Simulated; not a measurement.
**CdF2 (fluorite (111) film, 2 layers): band gap by G0W0 on LDA**

How far does one-shot GW move the LDA gap of CdF2 (fluorite (111) film, 2 layers)?

Main program and level: unnamed code; LDA, then G0W0 on it, plane waves, PAW.

## 1. The starting structure

The cell holds 6 atoms: 4 F and 2 Cd. Cell: a = 3.810 Å, b = 3.810 Å, c = 36.500 Å, α = 90.0°, β = 90.0°, γ = 120.0°. It derives from CdF2. Vacuum lies along c.

The start is a generated structure, not a measured one. The default PAW set here is soft_2. Its files were made with PBE. The Coulomb interaction is cut off across the vacuum.

## 2. Relaxation

The structure is relaxed first.

This step: DFT, LDA, plane waves, PAW.

File input.yaml:

```yaml
crystal:
  lattice:
    - [3.809891337, 0.0, 0.0]
    - [-1.9049456685, 3.2994626835, 0.0]
    - [0.0, 0.0, 36.5]
  atoms:
    - { symbol: F, position: [0.6666666667, 0.3333333333, 0.5213065976] }
    - { symbol: Cd, position: [0.0, 0.0, 0.5426131952] }
    - { symbol: F, position: [0.3333333333, 0.6666666667, 0.5639197928] }
    - { symbol: F, position: [0.3333333333, 0.6666666667, 0.4360802072] }
    - { symbol: Cd, position: [0.6666666667, 0.3333333333, 0.4573868048] }
    - { symbol: F, position: [0.0, 0.0, 0.4786934024] }
  periodic: [true, true, false]
kpoints:
  mp_grid: { grid: [6, 6, 1] }
hamiltonian:
  xc: lda
scf:
  occupations: { method: fermi_dirac, width: 0.02 }
relax:
  f_tol: 0.02
  max_steps: 100
output:
  write_density: true
  write_potential: true
  elf: true
  volumetric_format: npy
```

On the command line:

```
dft run input.yaml --threads 8 --pin off --max-ram 17510MiB --backend cpu --events-out ev --progress --plain --runs-dir out
```

Numbers of over 12 decimals in the logs are rounded to 6 here.

Log:

```text
Engine: dft, aarch64-unknown-linux-gnu
Pseudopotentials: kind: paw
Pseudopotential: F, paw, valence charge 7, recommended cutoff 420 eV (normal), F.paw
Pseudopotential: Cd, paw, valence charge 20, recommended cutoff 420 eV (normal), Cd.paw
Functional definition: SPW92
  exchange = slater_x
  correlation = pw_c
Crystal: 6 atoms, lattice volume = 458.827 Å³
Basis set: ecut = 420 eV, 8965 PW (Γ)
Bands: 41, of which v1, the nominal top of the filled ones, is band 34 counted from 1 (33 counted from 0)
Symmetry: 12 space group operations
Space group: P-3m1 (ITA 164), of the structure as read, at distance tolerance 7.7e-5 Å
k-points: 7 of 36
Non-local potential: F, projectors of the file, l = 0: 2, l = 1: 2, l = 2: 1
Non-local potential: Cd, projectors of the file, l = 0: 3, l = 1: 2, l = 2: 2, l = 3: 1
PAW form: soft (Blöchl's): semilocal exchange-correlation on the pseudo side does not see the compensation charge
PAW frozen core: F, regenerated for the run's functional, and the local potential with it (the file was generated under x = pbe(κ = 0.804, μ = 0.219515), c = pbe(β = 0.066725))
PAW frozen core: Cd, regenerated for the run's functional, and the local potential with it (the file was generated under x = pbe(κ = 0.804, μ = 0.219515), c = pbe(β = 0.066725))
PAW one-centre angular grid: F, 110 points (default); XC on 64 Gauss nodes
PAW one-centre angular grid: Cd, 590 points (default); XC on 64 Gauss nodes
Initial density: superposition of atomic densities (neutral atoms: chi_scale 0, normalization atom), corrected by the library's trained network
Initial wavefunctions: pseudopotential atomic-orbital guess
Functional: x = slater, c = lda
SCF iter   1: F=—  HF=-19411.790072 eV  |F-HF|=—  |Δ(HF+E_count)|=         —  Δρ=9.16e-3  dr2=2.79e-1  ethr=1.77e-3  ⟨swp⟩=14.9  Hψ=1742  notcnv=0
preconditioner: auto → Resta (q_TF=auto, 1.985 Å⁻¹)  ε∞=1.8  [insulator: Δε(μ)=2.871 eV  Ē_g=13.855 eV  σ=0.020 eV  W_gap=1.00  n_scr=64 (ndim 8)  ℏωp=12.5 eV  f_vac=0.806  D(μ)=0.00/eV (n_scr^D=0)  ε∞_Penn≈1.8  vacuum switching on, ρ_ref=1.4e-2 e/Å³]
SCF iter   2: F=—  HF=-19411.716933 eV  |F-HF|=—  |Δ(HF+E_count)|=   7.31e-2  Δρ=3.99e-3  dr2=3.32e-2  ethr=4.10e-4  ⟨swp⟩=3.3  Hψ=645  notcnv=0  defer=14
SCF iter   3: F=—  HF=-19411.706946 eV  |F-HF|=—  |Δ(HF+E_count)|=   9.99e-3  Δρ=9.08e-4  dr2=2.50e-3  ethr=4.88e-5  ⟨swp⟩=2.7  Hψ=550  notcnv=0  defer=14
SCF iter   4: F=—  HF=-19411.706381 eV  |F-HF|=—  |Δ(HF+E_count)|=   5.65e-4  Δρ=3.71e-4  dr2=3.20e-4  ethr=3.68e-6  ⟨swp⟩=3.3  Hψ=569  notcnv=0  defer=14
SCF iter   5: F=—  HF=-19411.706388 eV  |F-HF|=—  |Δ(HF+E_count)|=   6.73e-6  Δρ=1.90e-4  dr2=1.03e-4  ethr=4.70e-7  ⟨swp⟩=2.9  Hψ=547  notcnv=0  defer=14
SCF iter   6: F=-19411.706371 eV  HF=-19411.706370 eV  |F-HF|=3.46e-7  |Δ(HF+E_count)|=   1.76e-5  Δρ=2.09e-5  dr2=1.01e-6  ethr=1.47e-8  ⟨swp⟩=13.4  Hψ=3193  notcnv=0
SCF 1 converged in 6 iterations: F = -19411.706371 eV  dr2 = 1.01e-6
  greatest PAW one-centre occupation: 1.000 electrons in one spin orbital (limit 2), on the Cd atom at site 4 (counted from 0), in its partial waves of l = 0
relax step   1: F+E_penalty+E_count = -19411.70637058 eV  Δ(F+E_penalty+E_count) = +0.000e0 eV  max|allowed force component| = 2.260e-1 eV/Å  Δτ_max = 0.0000 Å  (6 SCF iters, dr2 threshold 1.00e-5 eV, accepted)
[...]
relax step   2: F+E_penalty+E_count = -19411.74380363 eV  Δ(F+E_penalty+E_count) = -3.743e-2 eV  max|allowed force component| = 1.173e-1 eV/Å  Δτ_max = 0.1129 Å  (6 SCF iters, dr2 threshold 3.19e-6 eV, accepted)
[...]
relax step   3: F+E_penalty+E_count = -19411.74612004 eV  Δ(F+E_penalty+E_count) = -2.316e-3 eV  max|allowed force component| = 3.656e-2 eV/Å  Δτ_max = 0.0123 Å  (5 SCF iters, dr2 threshold 8.60e-7 eV, accepted)
[...]
relax step   4: F+E_penalty+E_count = -19411.74631695 eV  Δ(F+E_penalty+E_count) = -1.969e-4 eV  max|allowed force component| = 1.090e-2 eV/Å  Δτ_max = 0.0058 Å  (5 SCF iters, accepted)
NSCF: frozen V_eff on 7 k-points
the band table was solved once a step of the walk had ended and its energy, with any forces and stress, was formed, with the checks that follow a solve (2000 applications of the Hamiltonian). They found nothing against the state; the energy, forces and stress were not computed again (output.eigenvalues in the input reference)
WARN: The output density's exchange-correlation potential varies sharply where the density is thin. Do not read a vacuum level from v_tot or v_xc, or from such a field of the output density. On a cell that repeats whose density bears no net charge and no dipole along the vacuum's axis use v_es (v_loc + v_h of the components); under efield.dipole_correction with no amplitude use v_es + v_field, which holds any externa [...]
SCF converged after 5 iterations
Free energy (F): -19411.746317 eV
Harris-Foulkes:  -19411.746317 eV  (|F-HF|=2.11e-8)
Internal energy: -19411.746317 eV  (E = F + TS)
E sigma→0 (E₀):  -19411.746317 eV
Fermi energy:    -6.763669 eV
--- Per-component energies (eV) ---
  E_band       = -1960.424564
  E_kinetic    = 1827.094664
  E_local      = -250436.404760  (includes V_loc(G=0)·N_el)
  E_nonlocal   = 391.494212
  E_hartree    = 124229.007515
  E_xc         = -658.285305
  E_vxc        = -840.480881  (∫ρ·V_xc dr)
  E_paw        = -8650.416264  (= ΣΔE_a)
  E_vpaw       = -1360.167054  (= ΣTr[D̂ρ^β])
  E_aug_tail   = 0.008118  (compensation charges beyond the density's cutoff)
  E_ewald      = 113883.769358
  E_core_change = 1.986145  (= ΣΔE_core)
  E_smearing   = -0.000000  (= −TS)
  E_closure    = 0.000000  (closes the sum)
  Σ components = -19411.746317   (vs F -19411.746317, Δ=0.00e0)
--- Forces (eV/Å), atoms counted from 1 ---
  atom   1  F      0.00000000     0.00000000     0.00307449
  atom   2  Cd    -0.00000000    -0.00000000    -0.01089534
  atom   3  F      0.00000000    -0.00000000     0.00594772
  atom   4  F      0.00000000     0.00000000    -0.00594772
  atom   5  Cd    -0.00000000     0.00000000     0.01089534
  atom   6  F      0.00000000    -0.00000000    -0.00307449
  max |Σ_I F_I| component: 1.62e-17 eV/Å
--- Band table (eV; the first three rows and the last of 7) ---
  k-point 0: bands = [... 30 lower, -8.6793, -8.6793, -8.6361, -8.6361, -5.1791, -3.7750, -0.7249 (-0.7249°), -0.0983 (-0.1137°?), ... 3 higher]
  k-point 1: bands = [... 30 lower, -8.7750, -8.6968, -8.6040, -8.5777, -4.3947, -3.3010, -0.3890 (-0.3890°), 0.2454 (0.2357°), ... 3 higher]
  k-point 2: bands = [... 30 lower, -8.7899, -8.7139, -8.4909, -8.4445, -2.8074, -2.1954, 0.5026 (0.5026°), 1.0304 (1.0302°), ... 3 higher]
  k-point 6: bands = [... 30 lower, -8.7290, -8.6240, -8.6240, -8.5460, -1.3227, -1.3227, 1.8685, 1.9012, ... 3 higher]
  ° read free of the cell's end (the report's vacuum.weakly_bound_levels)
  °? not known for the slab's own: over its row's bound_up_to_ev there, or no deeper under its free states than its continued_xc_part_ev in size
--- Relaxed structure (4 steps of the walk, 4 accepted, 0 SCFs on fresh bases) ---
  F+E_penalty+E_count = -19411.74631695 eV   max|allowed force component| = 1.090e-2 eV/Å
  cell:  # Å, volume = 458.8267 Å³
    - [3.809891, 0.0, 0.0]
    - [-1.904946, 3.299463, 0.0]
    - [0.0, 0.0, 36.5]
  atoms:
    - { symbol: F, position: [0.666667, 0.333333, 0.521084] }
    - { symbol: Cd, position: [0, 0, 0.540999] }
    - { symbol: F, position: [0.333333, 0.666667, 0.560764] }
    - { symbol: F, position: [0.333333, 0.666667, 0.439236] }
    - { symbol: Cd, position: [0.666667, 0.333333, 0.459001] }
    - { symbol: F, position: [0, 0, 0.478916] }
```

Elapsed: 4.6 s, on 8 threads of Arm Neoverse V1, shared host; peak memory 0.87 GiB.

Relaxation path:

| step | energy less that of the first step (eV) | largest force component (eV/Å) |
| --- | --- | --- |
| 1 | 0.0000 | 0.2260 |
| 2 | -0.0374 | 0.1173 |
| 3 | -0.0397 | 0.0366 |
| 4 | -0.0399 | 0.0109 |

Forces are held to the 12 operations that the run works with; a distortion that breaks them can't arise in this run.

The atoms that moved most (Å):

| atom | dx | dy | dz | length |
| --- | --- | --- | --- | --- |
| F4 | 0.000 | 0.000 | 0.115 | 0.115 |
| F3 | 0.000 | 0.000 | -0.115 | 0.115 |
| Cd2 | 0.000 | 0.000 | -0.059 | 0.059 |
| Cd5 | 0.000 | 0.000 | 0.059 | 0.059 |
| F1 | 0.000 | 0.000 | -0.008 | 0.008 |
| F6 | 0.000 | 0.000 | 0.008 | 0.008 |

Final coordinates:

```xyz
6
Lattice="3.8099 0.0000 0.0000 -1.9049 3.2995 0.0000 0.0000 0.0000 36.5000" Properties=species:S:1:pos:R:3
F     1.9049    1.0998   19.0196
Cd    0.0000    0.0000   19.7465
F     0.0000    2.1996   20.4679
F     0.0000    2.1996   16.0321
Cd    1.9049    1.0998   16.7535
F     0.0000    0.0000   17.4804
```

The program's warnings for this run: xc potential rough in thin density.

## 3. Bands along the symmetry lines

Levels along a band path and on the mesh show where this functional puts the band edges.

The cell differs from the one that the last finished run ended in (c 36.500 → 32.100 Å).

File input.yaml:

```yaml
crystal:
  lattice:
    - [3.809891337, 0.0, 0.0]
    - [-1.9049456685, 3.2994626835, 0.0]
    - [0.0, 0.0, 32.1]
  atoms:
    - { symbol: F, position: [0.6666666667, 0.3333333333, 0.5239736526] }
    - { symbol: Cd, position: [0.0, 0.0, 0.5466191517] }
    - { symbol: F, position: [0.3333333333, 0.6666666667, 0.5690935133] }
    - { symbol: F, position: [0.3333333333, 0.6666666667, 0.4309064867] }
    - { symbol: Cd, position: [0.6666666667, 0.3333333333, 0.4533808483] }
    - { symbol: F, position: [0.0, 0.0, 0.4760263474] }
  periodic: [true, true, false]
kpoints:
  mp_grid: { grid: [6, 6, 1] }
  band_path:
    path:
      - [0, 0, 0]
      - [0.5, 0, 0]
      - [0.3333333333333, 0.3333333333333, 0]
      - [0, 0, 0]
    npoints: 10
hamiltonian:
  xc: lda
scf:
  occupations: { method: fermi_dirac, width: 0.02 }
  n_extra_bands: 6
output:
  eigenvalues: true
  forces: true
  stress: true
  write_density: true
  write_potential: true
  elf: true
  volumetric_format: npy
```

Log:

```text
[...]
Crystal: 6 atoms, lattice volume = 403.516 Å³
Basis set: ecut = 420 eV, 7871 PW (Γ)
Bands: 40, of which v1, the nominal top of the filled ones, is band 34 counted from 1 (33 counted from 0)
Symmetry: 12 space group operations
[...]
k-points: 7 of 36
[...]
SCF iter   1: F=—  HF=-19411.828245 eV  |F-HF|=—  |Δ(HF+E_count)|=         —  Δρ=9.70e-3  dr2=2.72e-1  ethr=1.77e-3  ⟨swp⟩=13.9  Hψ=1716  notcnv=0  defer=1
[...]
SCF iter   8: F=-19411.746321 eV  HF=-19411.746321 eV  |F-HF|=1.17e-9  |Δ(HF+E_count)|=   4.48e-8  Δρ=1.31e-6  dr2=3.79e-9  ethr=1.47e-10  ⟨swp⟩=12.9  Hψ=2194  notcnv=0
SCF 1 converged in 8 iterations: F = -19411.746321 eV  dr2 = 3.79e-9
[...]
NSCF: frozen V_eff on 31 k-points
[...]
SCF converged after 8 iterations
Free energy (F): -19411.746321 eV
[...]
Internal energy: -19411.746321 eV  (E = F + TS)
E sigma→0 (E₀):  -19411.746321 eV
Fermi energy:    -6.763879 eV
[...]
--- Forces (eV/Å), atoms counted from 1 ---
  atom   1  F      0.00000000     0.00000000     0.00305614
  atom   2  Cd    -0.00000000    -0.00000000    -0.01089125
  atom   3  F     -0.00000000    -0.00000000     0.00470554
  atom   4  F      0.00000000     0.00000000    -0.00470554
  atom   5  Cd     0.00000000     0.00000000     0.01089125
  atom   6  F     -0.00000000    -0.00000000    -0.00305614
  max |Σ_I F_I| component: 1.39e-17 eV/Å
--- 2D stress c σ (N/m, compression-positive) ---
       -6.284983       0.000000       0.000000
       -0.000000      -6.284983      -0.000000
        0.000000       0.000000       0.000000
  P = ½ c Tr σ = -6.2850 N/m
--- Band table (eV; the first three rows and the last of 7) ---
  k-point 0: bands = [... 30 lower, -8.6794, -8.6794, -8.6362, -8.6362, -5.1793, -3.7752, -0.7248 (-0.7250°), -0.0709 (-0.0992°?), ... 2 higher]
  k-point 1: bands = [... 30 lower, -8.7751, -8.6969, -8.6041, -8.5778, -4.3949, -3.3012, -0.3890 (-0.3892°), 0.2659 (0.2468°), ... 2 higher]
  k-point 2: bands = [... 30 lower, -8.7900, -8.7140, -8.4910, -8.4446, -2.8075, -2.1957, 0.5022 (0.5022°), 1.0319 (1.0309°), ... 2 higher]
  k-point 6: bands = [... 30 lower, -8.7290, -8.6241, -8.6241, -8.5462, -1.3229, -1.3229, 1.8683, 1.9010, ... 2 higher]
  ° read free of the cell's end (the report's vacuum.weakly_bound_levels)
[...]
```

Elapsed: 3.3 s, on 8 threads; peak memory 0.92 GiB.

Numbers from this step:

| Item | Value |
| --- | --- |
| filled bands | 34 |
| gap | 3.195 eV |
| valence top at | M |
| conduction bottom at | Γ |
| least direct gap | 3.457 eV |
| cell height | 32.10 Å |
| thickness between outer atoms | 4.436 Å |
| ionisation potential (top face) | 8.374 eV |
| electron affinity (top face) | 5.179 eV |

Over mesh and path the gap is 3.195 eV, from k = (0.500, 0.000, 0.000) to k = Γ. The least direct gap found is 3.457 eV, at k = Γ. The program's warnings for this run: xc potential rough in thin density.

The electronic bands at the labelled points (eV, zero at the top of the highest nominally filled band):

| point | band 31 | band 32 | band 33 | band 34 | band 35 | band 36 | band 37 | band 38 |
| --- | --- | --- | --- | --- | --- | --- | --- | --- |
| Γ | -0.30 | -0.30 | -0.26 | -0.26 | 3.20 | 4.60 | 7.65 | 8.30 |
| halfway | -0.45 | -0.33 | -0.17 | -0.14 | 4.74 | 5.59 | 8.39 | 9.02 |
| M | -0.40 | -0.36 | -0.07 | 0.00 | 6.70 | 6.84 | 9.13 | 9.18 |
| halfway | -0.45 | -0.36 | -0.12 | -0.11 | 6.82 | 6.96 | 9.45 | 9.62 |
| K | -0.35 | -0.25 | -0.25 | -0.17 | 7.05 | 7.05 | 10.24 | 10.28 |
| halfway | -0.43 | -0.40 | -0.28 | -0.09 | 5.13 | 5.87 | 8.63 | 9.22 |
| Γ | -0.30 | -0.30 | -0.26 | -0.26 | 3.20 | 4.60 | 7.65 | 8.30 |

ELF in the ca plane at fractional y = 0.000, with atoms of Cd and F within 0.2 Å of it. It is the smooth field of the valence electrons, not physical close to the nuclei.

Values, 6 rows by 16 columns, each cell a mean:
```
0.00 0.00 0.00 0.00 0.00 0.00 0.00 0.02 0.53 0.72 0.24 0.59 0.23 0.02 0.00 0.00
0.00 0.00 0.00 0.00 0.00 0.00 0.02 0.05 0.12 0.26 0.08 0.18 0.09 0.02 0.00 0.00
0.00 0.00 0.00 0.00 0.00 0.00 0.05 0.13 0.09 0.05 0.16 0.07 0.21 0.07 0.00 0.00
0.00 0.00 0.00 0.00 0.00 0.00 0.04 0.11 0.08 0.05 0.11 0.07 0.16 0.05 0.00 0.00
0.00 0.00 0.00 0.00 0.00 0.00 0.01 0.04 0.23 0.45 0.11 0.29 0.11 0.02 0.00 0.00
0.00 0.00 0.00 0.00 0.00 0.00 0.00 0.03 0.60 0.70 0.28 0.70 0.27 0.03 0.00 0.00
```
Columns run along c (16.0 Å, from fractional 0.19 to 0.69 of the cell), rows up along a (3.8 Å). Atoms in or near the plane, at fractional coordinates: Cd at (0.55, 0.00), F at (0.48, 0.00).

Electrostatic potential energy in the ca plane at fractional y = 0.000, with atoms of Cd and F within 0.2 Å of it. With pseudopotentials it is smooth inside the atoms' cores, unlike the true potential.

Ten even steps from '0' (-31 eV) to '9' (0 eV), each cell a mean:
```
99999999999999999999999600077200015899999999
99999999999999999999999964798510147899999999
99999999999999999999998889999865678999999999
99999999999999999999988788999998899999999999
99999999999999999999987678999999999999999999
99999999999999999999987778999999999999999999
99999999999999999999998889999887889999999999
99999999999999999999999988998642368999999999
99999999999999999999999820387300026899999999
99999999999999999999999400066100005899999999
```
Columns run along c (16.0 Å, from fractional 0.19 to 0.69 of the cell; values clipped at the 3rd and 97th percentile), rows up along a (3.8 Å). Atoms in or near the plane, at fractional coordinates: Cd at (0.55, 0.00), F at (0.48, 0.00).

(Continued in part 2 of 2.)

[Paths, hosts, dates, memory and timing lines, banners, echoed tables and standing remarks are left out of the program output.]

[Logs are printed without paths, hosts, clocks, repeated set-up lines and the standing remarks that a program may print on its own settings, such as how far it seeks lower states.]

[Runs of the session that timed out or met a known fault of the program may be left out.]

[Cells called generated may have been cut or substituted from an entry of the Crystallography Open Database or the Materials Project.]

[Hosts, paths, dates, database ids (printed as entryN), source tags and the programs' standing remarks are cut or masked in the printed files.]
